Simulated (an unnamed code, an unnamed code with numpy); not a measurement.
# Carriers in BN (3C polytype, cell built by hand), part 2 of 2

Wanted: the gap, valleys, effective masses and constant-relaxation-time transport of BN (3C polytype, cell built by hand).

unnamed code; DFT r2SCAN, scalar-relativistic, plane waves, PAW; PAW set soft_1.

So far, gap on the ground-state mesh (eV): step 2 (a first look on a coarse mesh) 5.00; step 3 (relaxing cell and atoms, k-mesh 10×10×10, smearing width 0.02 eV) 4.99; step 6 (k-mesh 10×10×10, smearing width 0.01 eV, other band count) 4.99.

**7. Transport from the interpolated bands**

The bands are interpolated by star functions and summed on a fine mesh. With rigid bands and one relaxation time τ, the Seebeck coefficient is free of τ and the conductivities scale with it.

This step: DFT r2SCAN, scalar-relativistic, plane waves, PAW; PAW set soft_1 (unnamed code with numpy post-processing).

Numbers from this step:

| Quantity | Value |
| --- | --- |
| hole density-of-states mass at 300 K | 1.6 m_e, all valleys |
| electron density-of-states mass at 300 K | 0.863 m_e, all valleys; rough where light |
| gap used | 4.995 eV |

Rigid bands, constant relaxation time; rows that the mesh does not resolve are left out; x, y and z agree. Transport, by row, the first 40 of 46 rows:

```
T (K)  doping (cm^-3, + holes)  mu - E_VBM (eV)  S x (uV/K)  sigma/tau x (1/(Ω m s))  kappa_e/tau x (W/(m K s))  S² sigma/tau x (W/(m K² s))  R_H, B along z (cm³/C)  Lorenz number (1e-8 V²/K²)  conductivity mass (m_e)  minority/majority carriers  mean S with tau ~ 1/DOS (uV/K)
  300                 -1.00e21            5.394       -27.9                  6.88e19                    4.94e14                      5.34e10                -0.00574                        2.39                     0.41                    1.30e-92                           -17.2
  300                 -3.00e20            5.175       -58.1                  2.15e19                    1.48e14                      7.26e10                 -0.0192                         2.3                    0.393                    2.00e-88                           -42.5
  300                 -3.00e19            5.018      -193.4                  2.20e18                    1.30e13                      8.24e10                  -0.192                        1.97                    0.384                    8.60e-85                          -147.3
  300                 -1.00e19            4.981      -280.6                  7.37e17                    4.22e12                      5.80e10                  -0.576                        1.91                    0.382                    1.10e-83                          -230.4
  300                 -3.00e18            4.947      -381.6                  2.22e17                    1.25e12                      3.23e10                   -1.92                        1.88                    0.382                    1.40e-82                          -329.8
  300                 -1.00e18            4.917      -475.5                  7.39e16                    4.15e11                      1.67e10                   -5.76                        1.87                    0.381                    1.30e-81                          -423.1
  300                 -1.00e17            4.857      -673.5                  7.39e15                    4.15e10                       3.35e9                   -57.6                        1.87                    0.381                    1.30e-79                            -621
  300                  1.00e17           0.1611       776.8                  4.49e15                    3.20e10                       2.71e9                    60.9                        2.38                    0.628                    1.30e-79                           691.2
  300                  1.00e18           0.1014       578.6                  4.49e16                    3.20e11                      1.50e10                    6.08                        2.38                    0.627                    1.30e-81                           492.9
  300                  3.00e18           0.0727       484.4                  1.35e17                    9.63e11                      3.17e10                    2.02                        2.38                    0.626                    1.40e-82                           398.4
  300                  1.00e19           0.0403       382.3                  4.52e17                    3.23e12                      6.61e10                   0.603                        2.38                    0.623                    1.20e-83                           295.5
  300                  3.00e19           0.0084       292.7                  1.37e18                    9.80e12                      1.17e11                   0.197                        2.38                    0.617                    1.20e-84                           203.7
  300                  3.00e20          -0.0817       140.4                  1.39e19                    8.77e13                      2.75e11                  0.0175                         2.1                    0.607                    3.50e-87                            77.1
  300                  1.00e21          -0.1667        67.3                  4.56e19                    2.92e14                      2.06e11                 0.00481                        2.13                    0.618                    4.00e-89                            55.6
  600                 -1.00e21            5.388       -52.9                  6.84e19                    9.50e14                      1.92e11                -0.00574                        2.32                    0.412                    9.80e-47                           -33.1
  600                 -3.00e20            5.164      -108.7                  2.14e19                    2.71e14                      2.52e11                 -0.0192                        2.12                    0.396                    2.50e-44                           -78.3
  600                 -1.00e20            5.052      -182.6                  7.21e18                    8.51e13                      2.40e11                 -0.0575                        1.97                    0.391                    6.60e-43                          -141.5
  600                 -3.00e19            4.969      -277.6                  2.18e18                    2.47e13                      1.68e11                  -0.192                        1.89                    0.389                    1.10e-41                          -230.2
  600                 -1.00e19            4.906      -369.6                  7.26e17                    8.13e12                      9.92e10                  -0.575                        1.87                    0.388                    1.10e-40                            -320
  600                 -3.00e18            4.842      -472.4                  2.18e17                    2.43e12                      4.86e10                   -1.92                        1.86                    0.388                    1.30e-39                            -422
  600                 -1.00e18            4.785      -566.8                  7.27e16                    8.09e11                      2.33e10                   -5.76                        1.86                    0.388                    1.20e-38                          -516.2
  600                 -1.00e17            4.665        -765                  7.27e15                    8.09e10                       4.25e9                   -57.6                        1.85                    0.388                    1.20e-36                          -714.4
  600                  1.00e17           0.3872       886.8                  4.57e15                    5.11e10                       3.59e9                    52.9                        1.87                    0.617                    1.20e-36                           807.8
  600                  1.00e18            0.268       688.4                  4.57e16                    5.11e11                      2.16e10                    5.28                        1.87                    0.617                    1.20e-38                           609.5
  600                  3.00e18           0.2111       593.8                  1.37e17                    1.53e12                      4.83e10                    1.76                        1.87                    0.617                    1.30e-39                           515.1
  600                  1.00e19           0.1482       490.4                  4.57e17                    5.11e12                      1.10e11                   0.527                        1.86                    0.617                    1.10e-40                           412.3
  600                  3.00e19           0.0898       396.8                  1.37e18                    1.53e13                      2.16e11                   0.175                        1.86                    0.617                    1.20e-41                           320.4
  600                  1.00e20           0.0222       296.3                  4.57e18                    5.05e13                      4.01e11                  0.0518                        1.84                    0.617                    1.00e-42                             226
  600                  3.00e20          -0.0487       208.4                  1.37e19                    1.50e14                      5.94e11                  0.0168                        1.82                    0.618                    8.50e-44                           154.9
  600                  1.00e21          -0.1561       118.3                  4.47e19                    5.20e14                      6.26e11                 0.00481                        1.94                     0.63                    3.20e-45                            93.2
  900                 -1.00e21             5.38       -77.7                  6.79e19                    1.35e15                      4.10e11                -0.00574                        2.22                    0.415                    2.80e-31                           -49.7
  900                 -3.00e20            5.143      -147.8                  2.11e19                    3.83e14                      4.62e11                 -0.0192                        2.01                      0.4                    1.90e-29                          -110.8
  900                 -1.00e20            5.012      -229.9                  7.13e18                    1.22e14                      3.77e11                 -0.0575                        1.91                    0.395                    3.20e-28                          -186.3
  900                 -3.00e19            4.902      -328.8                  2.15e18                    3.60e13                      2.32e11                  -0.192                        1.86                    0.394                    4.40e-27                          -281.6
  900                 -1.00e19            4.812        -422                  7.17e17                    1.19e13                      1.28e11                  -0.575                        1.85                    0.393                    4.20e-26                          -373.6
  900                 -3.00e18            4.717      -525.3                  2.15e17                    3.57e12                      5.94e10                   -1.92                        1.84                    0.393                    4.70e-25                          -476.4
  900                 -1.00e18            4.631      -619.8                  7.17e16                    1.19e12                      2.76e10                   -5.75                        1.84                    0.393                    4.30e-24                          -570.8
  900                 -1.00e17            4.452      -818.1                  7.17e15                    1.19e11                       4.80e9                   -57.5                        1.84                    0.393                    4.30e-22                          -769.1
  900                  1.00e17           0.6367         937                  4.48e15                    6.93e10                       3.94e9                    50.3                        1.72                    0.628                    4.30e-22                           877.4
  900                  1.00e18           0.4581       738.6                  4.48e16                    6.93e11                      2.45e10                    5.03                        1.72                    0.628                    4.30e-24                           679.1
```

Mean of the diagonal. Seebeck coefficient against p-type doping:

```
p-type doping (cm^-3)  300 K (μV/K)  600 K (μV/K)  900 K (μV/K)
               1.0e17           777           887           937
               1.0e18           579           688           739
               3.0e18           484           594           644
               1.0e19           382           490           540
               3.0e19           293           397           446
               1.0e20             -           296           343
               3.0e20           140           208           252
               1.0e21          67.3           118           156
```

The density of states by energy, zero at the valence-band maximum; read off at these points:

```
energy (eV)  density of states (states/eV/cell)
      -1.50                               0.446
      -1.25                               0.367
      -1.00                               0.306
      -0.75                               0.243
      -0.50                               0.179
      -0.25                               0.132
       0.00                              0.0085
       0.25                                   0
       0.50                                   0
       0.75                                   0
       1.00                                   0
       1.25                                   0
       1.50                                   0
       1.75                                   0
       2.00                                   0
       2.25                                   0
       2.50                                   0
       2.75                                   0
       3.00                                   0
       3.25                                   0
       3.50                                   0
       3.75                                   0
       4.00                                   0
       4.25                                   0
       4.50                                   0
       4.75                                   0
       5.00                              0.0055
       5.25                              0.0373
       5.50                               0.059
       5.75                              0.0735
       6.00                              0.0825
       6.25                               0.106
```

Settings: bands on 18×18×18 points, 1247 star functions (5 a point), sums on 108×108×108; no shift of the gap.

The thermal density-of-states mass of electrons, 0.86 mₑ, agrees with 0.87 mₑ from the curvature and the valley count.

**8. Summary of results**

| Quantity | Value |
| --- | --- |
| gap | 4.995 eV, indirect |
| valence-band maximum | Γ |
| conduction-band minimum | X |
| electron masses (mₑ) | 0.291, 0.291, 0.871 |
| electron valleys | 3 |
| hole masses along [100], from the top branch down (mₑ) | 0.504, 0.504, 0.445 |
| hole masses along [111], from the top branch down (mₑ) | 1.21, 1.21, 0.219 |
| Seebeck coefficient at 300 K, n-type 1e19 cm⁻³ (x, y, z) | -281, -281, -281 µV/K |
| Seebeck coefficient at 300 K, p-type 1e19 cm⁻³ (x, y, z) | 382, 382, 382 µV/K |

BN (3C polytype, cell built by hand) has an indirect gap of 4.99 eV at this level, from Γ to X, with conductivity masses of 0.38 mₑ (from the curvature) for electrons and 0.63 mₑ (thermal average) for holes. The conduction valley is anisotropic: its heaviest mass is 3.0 times its lightest. The valence top is 3-fold degenerate, so holes have several branches whose masses depend on direction. Between 1e17 and 1e18 cm⁻³ the Seebeck coefficient of holes falls by 198 µV/K, the (k/e) ln 10 = 198 µV/K a decade of a non-degenerate gas. At 300 K and 1e18 cm⁻³ the holes give a Lorenz number of 2.38e-8 V²/K², against 1.86e-8 for one parabolic band: non-parabolic or further bands raise it, and so does an edge that the interpolation resolves poorly, so the value is rough. Semilocal functionals usually give gaps that are too small, and light masses that are too light along with them. Without spin–orbit coupling the valence top is threefold; the coupling would split off one band and change the heavy-hole masses. The PAW files were made for PBE, whichever functional acts on the valence electrons. The cell was built by hand with ideal stacking and relaxed free-standing, without a substrate.

Wall times in the study that this comes from, which may hold more runs than are used here (unnamed code, r2SCAN, BN, 2 atoms, cutoff 600 eV), all on 4 threads of Intel Xeon at 2.50GHz (Skylake/Cascade Lake), shared host:

| run | k-mesh | dense mesh | runs | wall time |
| --- | --- | --- | --- | --- |
| SCF | 8×8×8 | – | 1 | 1.4 s |
| cell relaxation | 10×10×10 | – | 2 | 3.2 to 5.7 s each |
| SCF, dense-mesh levels and bands, from a saved state | 10×10×10 | 18×18×18 | 1 | 3.8 s |
| SCF and states at listed k-points, from a saved state | 10×10×10 | – | 1 | 2.8 s |

Each time is that of one step. Some steps read the files of earlier runs, which need not all be listed here.

[Launcher and loader lines and one remark on files are left out of these logs.]

[Logs are printed without paths, hosts, clocks, repeated set-up lines and the standing remarks that a program may print on its own settings, such as how far it seeks lower states.]

[Hosts, paths, dates, database ids (printed as entryN), source tags and the programs' standing remarks are cut or masked in the printed files.]
